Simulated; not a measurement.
Computed results, one entry a study.

```
Simulated STM of Ir(100)-p(2x2)-S, hollow site
1.0
     5.43058    0.00000    0.00000
     0.00000    5.43058    0.00000
     0.00000    0.00000   24.37470
Ir S
16 1
Direct
  0.25000 0.25000 0.34872
  0.25000 0.75000 0.34872
  0.75000 0.25000 0.34872
  0.75000 0.75000 0.34872
  0.00000 0.00000 0.42749
  0.00000 0.50000 0.42749
  0.50000 0.00000 0.42749
  0.50000 0.50000 0.42749
  0.25000 0.25000 0.50477
  0.25000 0.75000 0.50608
  0.75000 0.25000 0.50608
  0.75000 0.75000 0.50636
  0.99877 0.99877 0.58262
  0.99877 0.50123 0.58262
  0.50123 0.99877 0.58262
  0.50123 0.50123 0.58262
  0.25000 0.25000 0.63939
# method: plane-wave DFT, PBEsol, built-in PAW; Tersoff-Hamann images (and 1 further level or step)
# program: unnamed code
# settings of one run: cutoff 420 eV, 12×12×1 k-mesh, Fermi-Dirac occupations, smearing width 0.05 eV, surface Ir(100)-p(2x2)-S, hollow site, biases (-0.1, -0.5, -1, 0.1, 0.5, 1) V, heights (3, 5) Å, PAW set soft 2
# cost: 4 runs, 7.2 min in all on 4 threads of Arm Neoverse V1, shared host (the runs of this entry)
# notes: The program’s warnings: xc potential rough in thin density. Windows of 0.1 eV or less hold few states of the mesh, so their images are sensitive to sampling. The in-plane cell was held at the value typed in, not relaxed. Spin-orbit coupling is left out, which matters for the bands of elements this heavy.
# work function: 5.30 eV
# filled states, sample bias -0.1 V, setpoint the mean density at 3 Å: corrugation 0.90 Å, highest over S
# filled states, sample bias -0.1 V, setpoint the mean density at 5 Å: corrugation 0.62 Å, highest over S
# filled states, sample bias -0.5 V, setpoint the mean density at 3 Å: corrugation 0.89 Å, highest over S
# filled states, sample bias -0.5 V, setpoint the mean density at 5 Å: corrugation 0.54 Å, highest over S
# filled states, sample bias -1 V, setpoint the mean density at 3 Å: corrugation 0.91 Å, highest over S
# filled states, sample bias -1 V, setpoint the mean density at 5 Å: corrugation 0.53 Å, highest over S
# empty states, sample bias +0.1 V, setpoint the mean density at 3 Å: corrugation 1.3 Å, highest over S
# empty states, sample bias +0.1 V, setpoint the mean density at 5 Å: corrugation 0.74 Å, highest over S
# empty states, sample bias +0.5 V, setpoint the mean density at 3 Å: corrugation 0.96 Å, highest over S
# empty states, sample bias +0.5 V, setpoint the mean density at 5 Å: corrugation 0.48 Å, highest over S
# empty states, sample bias +1 V, setpoint the mean density at 3 Å: corrugation 0.87 Å, highest over S
# empty states, sample bias +1 V, setpoint the mean density at 5 Å: corrugation 0.40 Å, highest over S
```

[Logs are printed without paths, hosts, clocks, repeated set-up lines and the standing remarks that a program may print on its own settings, such as how far it seeks lower states.]

[Hosts, paths, dates, database ids (printed as entryN), source tags and the programs' standing remarks are cut or masked in the printed files.]
